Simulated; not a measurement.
# C(111) slab, H on the bottom face (80 atoms): cheaper and dearer calculations compared, part 3 of 3

Aim: see how far forces and energy of C(111) slab, H on the bottom face (80 atoms) move when the settings change, and what each change costs. A setting counts as converged where the r.m.s. difference of forces stays under 1 % of the r.m.s. force.

Kohn-Sham DFT, PBE+D4, PAW (set soft_2), plane waves.

The cell: 64 C and 16 H. The main run has no spin polarisation.

So far. Step 7 (A changed input): The change made on purpose: support_functions.accuracy = "low", scf.mixing.beta = 1.0, scf.mixing.ndim = 1 and scf.mixing.preconditioner = "none". Step 8 (Other settings): Forces differ from the reference by 131 meV/Å r.m.s., 7.2 % of their size.

## 10. What the reference run shows

With the settings judged, the reference run is read for its physics.

Neighbours are counted within 1.85 Å (C-C), 1.34 Å (C-H).

Length of the force by element and coordination:

| element | coordination | atoms | mean length of the force (eV/Å) | spread | least | most |
| --- | --- | --- | --- | --- | --- | --- |
| C | all | 64 | 3.16 | 1.44 | 0.792 | 5.75 |
| C | 3 | 16 | 4.18 | 0.223 | 3.80 | 4.53 |
| C | 4 | 48 | 2.82 | 1.51 | 0.792 | 5.75 |
| H | all | 16 | 0.795 | 0.497 | 0.168 | 1.76 |

Löwdin charges by element and coordination (they lack the spilled electrons, 0.023 e an atom on average):

| element | coordination | atoms | mean charge (e) | spread | least | most |
| --- | --- | --- | --- | --- | --- | --- |
| C | all | 64 | -0.0118 | 0.0749 | -0.149 | 0.0901 |
| C | 3 | 16 | 0.0195 | 0.0259 | -0.0309 | 0.0818 |
| C | 4 | 48 | -0.0222 | 0.0825 | -0.149 | 0.0901 |
| H | all | 16 | 0.165 | 0.0127 | 0.137 | 0.184 |

By region:

| region | atoms | mean length of the force (eV/Å) |
| --- | --- | --- |
| slab | 64 | 3.16 |
| hydrogen | 16 | 0.795 |

Density of states as counts of states in windows of 1 eV (from the Fermi level), total and the larger projections:

| from (eV) | to (eV) | total | slab | C p | C s | H s | hydrogen |
| --- | --- | --- | --- | --- | --- | --- | --- |
| -10 | -9 | 7.1 | 6.6 | 4.7 | 1.9 | 0.4 | 0.4 |
| -9 | -8 | 10.2 | 9.6 | 8.8 | 0.9 | 0.5 | 0.5 |
| -8 | -7 | 27.7 | 25.6 | 22.6 | 3.1 | 1.9 | 1.9 |
| -7 | -6 | 15.4 | 14.8 | 14.0 | 0.8 | 0.6 | 0.6 |
| -6 | -5 | 35.6 | 32.0 | 29.8 | 2.2 | 3.4 | 3.4 |
| -5 | -4 | 24.5 | 22.8 | 21.8 | 1.0 | 1.6 | 1.6 |
| -4 | -3 | 15.4 | 15.2 | 14.6 | 0.6 | 0.1 | 0.1 |
| -3 | -2 | 10.8 | 10.8 | 10.4 | 0.4 | 0.0 | 0.0 |
| -2 | -1 | 3.0 | 3.0 | 3.0 | 0.0 | 0.0 | 0.0 |
| -1 | 0 | 14.0 | 13.5 | 11.8 | 1.7 | 0.4 | 0.4 |
| 0 | 1 | 19.0 | 18.2 | 16.1 | 2.1 | 0.6 | 0.6 |
| 1 | 2 | 0.0 | 0.0 | 0.0 | 0.0 | 0.0 | 0.0 |
| 2 | 3 | 3.5 | 0.8 | 0.6 | 0.2 | 0.7 | 0.7 |
| 3 | 4 | 6.0 | 1.5 | 1.0 | 0.6 | 1.5 | 1.5 |
| 4 | 5 | 10.8 | 2.5 | 1.5 | 0.9 | 2.0 | 2.0 |

The curve was stored every 0.100 eV, coarse against its broadening of 0.08 eV, so these counts are rough.

Between -21 and -10 eV lie 105 more states.

The levels nearest the highest filled one (over half full), pooled over k-points and spins:

| level less the highest filled one (eV) | occupation |
| --- | --- |
| -0.0231 | 1.51 |
| -0.021 | 1.48 |
| -0.0189 | 1.44 |
| -0.0093 | 1.24 |
| -0.0087 | 1.23 |
| 0 | 1.04 |
| 0.0024 | 0.982 |
| 0.0045 | 0.935 |
| 0.0059 | 0.903 |
| 0.0096 | 0.822 |
| 0.0163 | 0.677 |
| 0.0184 | 0.635 |

Planar average of the electrostatic potential energy along the normal, with the Fermi level as zero, after a running mean with a triangular window 4 Å wide at its base:

| height (Å) | potential energy (eV) |
| --- | --- |
| 0.0 | 4.34 |
| 0.4 | 4.22 |
| 0.9 | 4.09 |
| 1.3 | 3.97 |
| 1.7 | 3.84 |
| 2.2 | 3.72 |
| 2.6 | 3.59 |
| 3.0 | 3.45 |
| 3.5 | 3.29 |
| 4.1 | 2.90 |
| 4.5 | 2.40 |
| 4.9 | 1.52 |
| 5.4 | -0.14 |
| 5.8 | -2.56 |
| 6.2 | -5.13 |
| 6.7 | -7.54 |
| 7.1 | -9.65 |
| 7.5 | -10.98 |
| 8.0 | -11.34 |
| 8.4 | -11.19 |
| 8.8 | -10.75 |
| 9.3 | -9.57 |
| 9.7 | -7.41 |
| 10.2 | -4.56 |
| 10.6 | -1.56 |
| 11.0 | 1.26 |
| 11.5 | 3.47 |
| 12.0 | 4.91 |
| 12.5 | 5.13 |
| 12.9 | 5.10 |
| 13.3 | 5.00 |
| 13.8 | 4.88 |
| 14.2 | 4.76 |
| 14.6 | 4.64 |
| 15.1 | 4.51 |
| 15.5 | 4.39 |

Electrostatic potential energy in the ca plane at fractional y = 0.000, with atoms of C and H within 0.2 Å of it. With pseudopotentials it is smooth inside the atoms' cores, unlike the true potential.

Values in eV, 13 rows by 16 columns, each cell a mean:
```
  5   5   4   4   4   1 -10 -20  -1   0   3   6   6   6   5   5
  5   5   4   4   4   3   2  -5  -3  -8  -1   6   6   6   5   5
  5   5   4   4   4   1 -11 -20  -1   0   3   6   6   6   5   5
  5   5   4   4   4  -1 -19 -26  -1   1   3   6   6   6   5   5
  5   5   4   4   4   3   1  -5  -2  -7  -1   6   6   6   5   5
  5   5   4   4   4   2  -4 -14  -1  -3   1   6   6   6   5   5
  5   5   4   4   4  -2 -24 -29  -1   2   4   6   6   6   5   5
  5   5   4   4   4   3   0 -10  -2  -4   1   6   6   6   5   5
  5   5   4   4   4   3   0 -10  -3  -4   1   6   6   6   5   5
  5   5   4   4   4  -2 -24 -29  -2   2   4   6   6   6   5   5
  5   5   4   4   4   2  -5 -15  -2  -3   2   6   6   6   5   5
  5   5   4   4   4   3   1  -6  -3  -8   0   5   6   6   5   5
  5   5   4   4   4  -2 -19 -26  -1   1   3   6   6   6   5   5
```
Columns run along c (15.7 Å; values clipped at the 3rd and 97th percentile), rows up along a (10.1 Å). Atoms in or near the plane, at fractional coordinates: C at (0.45, 0.25), C at (0.45, 0.50), C at (0.45, 0.75), C at (0.45, 0.00), H at (0.38, 0.25), H at (0.38, 0.50), H at (0.38, 0.75), H at (0.38, 0.00).

ELF in the ca plane at fractional y = 0.000, with atoms of C and H within 0.2 Å of it. It is the smooth field of the valence electrons, not physical close to the nuclei.

Ten even steps from '0' (0.00 × 1e-1) to '9' (9.97 × 1e-1), each cell a mean:
```
00000000000004899984364101111000000000000000
00000000000001356656774224664321000000000000
00000000000000000013654347987642100000000000
00000000000000012224664346876531000000000000
00000000000001589875674112332110000000000000
00000000000003899993143000000000000000000000
00000000000003799984354000110000000000000000
00000000000000257656774124654210000000000000
00000000000000000013554358987531000000000000
00000000000000012224664247876531000000000000
00000000000002689875674113332210000000000000
00000000000014899993143000000000000000000000
00000000000003899984364101111000000000000000
00000000000001356655774224654321000000000000
00000000000000000013664447987531000000000000
00000000000000012224764336876421000000000000
00000000000001589875774112332100000000000000
00000000000003899993143000000000000000000000
00000000000002799984364101111000000000000000
00000000000000256655775224654310000000000000
00000000000000000013664357887531000000000000
00000000000000123224764346886420000000000000
00000000000002689875774112332100000000000000
00000000000015999993143000000000000000000000
```
Columns run along c (15.7 Å), rows up along a (10.1 Å). Atoms in or near the plane, at fractional coordinates: C at (0.45, 0.25), C at (0.45, 0.50), C at (0.45, 0.75), C at (0.45, 0.00), H at (0.38, 0.25), H at (0.38, 0.50), H at (0.38, 0.75), H at (0.38, 0.00).

Mean Löwdin charges: C -0.01, H +0.16 e (they miss 0.69 % of the electrons, so they add up to more than the cell's charge). Charges this small depend on the projection, at times even in sign. Within 0.4 eV of the Fermi level the largest share is C p (85 % of the projected weight). The potential slopes across the vacuum by 0.29 eV/Å: the slab bears a dipole, and with periodic images along the normal there is no flat vacuum level to read.

## 11. Distances and neighbours

Bonds and neighbours are counted at the geometry of the runs.

Normalised to the volume that the atoms fill. g(r), total and by pair (bins of 0.1 Å):

| r (Å) | total | C-C | C-H | H-H |
| --- | --- | --- | --- | --- |
| 0.95 | 0.00 | 0.00 | 0.00 | 0.00 |
| 1.05 | 0.98 | 0.00 | 3.06 | 0.00 |
| 1.15 | 0.69 | 0.00 | 2.15 | 0.00 |
| 1.25 | 0.00 | 0.00 | 0.00 | 0.00 |
| 1.35 | 0.00 | 0.00 | 0.00 | 0.00 |
| 1.45 | 0.40 | 0.63 | 0.00 | 0.00 |
| 1.55 | 5.31 | 8.29 | 0.00 | 0.00 |
| 1.65 | 0.19 | 0.30 | 0.00 | 0.00 |
| 1.75 | 0.00 | 0.00 | 0.00 | 0.00 |
| 1.85 | 0.00 | 0.00 | 0.00 | 0.00 |
| 1.95 | 0.00 | 0.00 | 0.00 | 0.00 |
| 2.05 | 0.03 | 0.00 | 0.09 | 0.00 |
| 2.15 | 1.14 | 0.00 | 3.56 | 0.00 |
| 2.25 | 0.13 | 0.00 | 0.40 | 0.00 |
| 2.35 | 0.00 | 0.00 | 0.00 | 0.00 |
| 2.45 | 1.34 | 1.67 | 0.00 | 6.67 |
| 2.55 | 5.27 | 7.16 | 0.00 | 17.10 |
| 2.65 | 0.07 | 0.06 | 0.11 | 0.00 |
| 2.75 | 1.48 | 0.00 | 4.64 | 0.00 |
| 2.85 | 0.14 | 0.10 | 0.25 | 0.00 |
| 2.95 | 3.25 | 5.08 | 0.00 | 0.00 |
| 3.05 | 0.14 | 0.21 | 0.00 | 0.00 |
| 3.15 | 0.00 | 0.00 | 0.00 | 0.00 |
| 3.25 | 0.12 | 0.00 | 0.37 | 0.00 |
| 3.35 | 0.43 | 0.00 | 1.34 | 0.00 |
| 3.45 | 0.48 | 0.02 | 1.48 | 0.00 |
| 3.55 | 0.83 | 1.26 | 0.09 | 0.00 |
| 3.65 | 0.13 | 0.21 | 0.00 | 0.00 |
| 3.75 | 0.00 | 0.00 | 0.00 | 0.00 |
| 3.85 | 1.45 | 2.21 | 0.10 | 0.00 |
| 3.95 | 0.93 | 0.92 | 1.08 | 0.00 |
| 4.05 | 0.01 | 0.00 | 0.02 | 0.00 |
| 4.15 | 0.57 | 0.00 | 1.79 | 0.00 |
| 4.25 | 0.40 | 0.03 | 1.15 | 0.17 |
| 4.35 | 2.53 | 3.42 | 0.25 | 6.61 |
| 4.45 | 0.67 | 0.50 | 0.94 | 1.12 |
| 4.55 | 0.46 | 0.25 | 0.94 | 0.00 |
| 4.65 | 1.14 | 1.49 | 0.60 | 0.00 |
| 4.75 | 0.09 | 0.02 | 0.25 | 0.00 |
| 4.85 | 0.00 | 0.00 | 0.00 | 0.00 |
| 4.95 | 0.48 | 0.07 | 1.31 | 0.38 |
| 5.05 | 1.18 | 1.39 | 0.23 | 5.30 |
| 5.15 | 0.44 | 0.03 | 1.29 | 0.24 |
| 5.25 | 1.19 | 1.60 | 0.51 | 0.00 |

Bonds by pair of elements; cutoffs follow the first minimum of g(r), held within bounds set by covalent radii, and pairs that aren't listed don't count as bonded:

| pair A-B | cutoff (Å) | bonds | mean length (Å) | spread (Å) | shortest (Å) | B about A | A about B |
| --- | --- | --- | --- | --- | --- | --- | --- |
| C-C | 1.85 | 112 | 1.54 | 0.028 | 1.47 | 3.5 | 3.5 |
| C-H | 1.34 | 16 | 1.09 | 0.027 | 1.05 | 0.25 | 1 |

How many atoms have how many bonded neighbours:

| element | mean | 1 | 3 | 4 |
| --- | --- | --- | --- | --- |
| C | 3.75 | 0 | 16 | 48 |
| H | 1 | 16 | 0 | 0 |

Bond angles, per cent of each kind in bins of 5°:

| angle (°) | C-C-C | C-C-H |
| --- | --- | --- |
| 100–105 | 0.0 | 4.2 |
| 105–110 | 63.9 | 62.5 |
| 110–115 | 36.1 | 33.3 |

Bond angles (no mean is given where the spread exceeds 20°):

| angle | count | mean (°) | spread (°) |
| --- | --- | --- | --- |
| C-C-C | 288 | 110 | 1.5 |
| C-C-H | 48 | 109 | 2.1 |

Bond length by coordination (bonds to H left out):

| element | coordination | atoms | mean bond length (Å) |
| --- | --- | --- | --- |
| C | 3 | 16 | 1.55 |
| C | 4 | 48 | 1.54 |

First main peaks of g(r), for some of the pairs, lie near 1.54 Å (C-C), 1.10 Å (C-H) and 2.52 Å (H-H). Counting bonds as in the table, 75 % of C atoms have 4 and all H atoms have 1 bonded neighbour. The C-C-C angle averages 110° with a spread of 1.5°.

A closer look about C30, whose charge lies farthest from its element's mean: 8 atoms, nearest first, numbered in the order of the input, with positions taken from that point.

| atom | x | y | z | distance (Å) | bonds | Löwdin charge (e) | Fx | Fy | Fz (eV/Å) |
| --- | --- | --- | --- | --- | --- | --- | --- | --- | --- |
| C30 | 0.00 | 0.00 | 0.00 | 0.00 | 4 | -0.15 | -1.01 | 0.66 | 3.17 |
| H72 | -0.03 | -0.01 | -1.05 | 1.05 | 1 | 0.18 | 0.07 | 0.01 | -1.70 |
| C29 | 1.24 | -0.71 | 0.54 | 1.53 | 4 | 0.06 | 0.10 | -0.12 | -2.42 |
| C17 | -0.01 | 1.49 | 0.51 | 1.58 | 4 | 0.09 | -0.35 | -0.96 | -1.07 |
| C13 | -1.30 | -0.73 | 0.53 | 1.58 | 4 | 0.06 | 0.07 | 0.62 | -1.96 |
| C42 | 1.23 | -2.17 | 0.00 | 2.49 | 4 | -0.13 | 0.89 | -0.48 | 1.20 |
| C46 | 2.50 | 0.05 | 0.00 | 2.51 | 4 | -0.13 | -0.31 | -1.21 | 0.71 |
| C32 | 1.26 | -0.69 | 2.06 | 2.51 | 4 | 0.00 | -0.70 | -0.62 | 5.03 |

The column of bonds counts only the pairs C-C within 1.85 Å, C-H within 1.34 Å; other neighbours, such as metal atoms beside each other in a compound, aren't counted, and periodic images can show an atom twice.

## 12. Outcome

```
free energy per atom        : -203.4942 eV/atom
r.m.s. force component      : 1.808 eV/Å
wall time of the 7 DFT runs : 6.4 min
```

**Reading.** Tightening the reference moves its forces by 0.0015 % with the preset high at the same cutoff, within the tolerance. No finished run tests a higher cutoff or a denser k-mesh on its own, so convergence there is open, and in a cell without a clear gap sampling can be the largest error. Among the changes of functional, dispersion, potentials or spin set against this reference, functional revPBE+D4 moves the forces most, by 33 meV/Å r.m.s. (1.9 %).

34 levels are partly filled, by over 2 % (on the run's k-points): at this level the cell shows no clear gap. Levels of broken or missing bonds inside a gap of the host would look the same. Counting bonds as in the table, 75 % of C atoms have 4 and all H atoms have 1 bonded neighbour.

**Limits.** The geometry was built by rule, was displaced at random and isn't relaxed at this level: its force components are 1.8 eV/Å r.m.s. The slab bears a dipole and has periodic images along its normal, so a spurious field crosses the vacuum. Charged cells carry a uniform neutralising background, with no correction for images.

Wall times in the study that this comes from, which may hold more runs than are used here (SCF and DOS, HC4, 80 atoms, k-mesh 2×2×1), all on 4 threads of Intel Xeon 6975P-C (Granite Rapids), shared host:

| level | charge | cutoff | runs | wall time |
| --- | --- | --- | --- | --- |
| PBE+D4 | 0 | 420 eV | 2 | 28 to 34 s each |
| PBE+D3(BJ) | 0 | 420 eV | 1 | 31 s |
| revPBE+D4 | 0 | 420 eV | 1 | 33 s |
| PBE+D4 | 0 | 820 eV | 1 | 88 s |
| PBE+D4 | +1 | 420 eV | 1 | 38 s |

[Logs are printed without paths, hosts, clocks, repeated set-up lines and the standing remarks that a program may print on its own settings, such as how far it seeks lower states.]

[Hosts, paths, dates, database ids (printed as entryN), source tags and the programs' standing remarks are cut or masked in the printed files.]
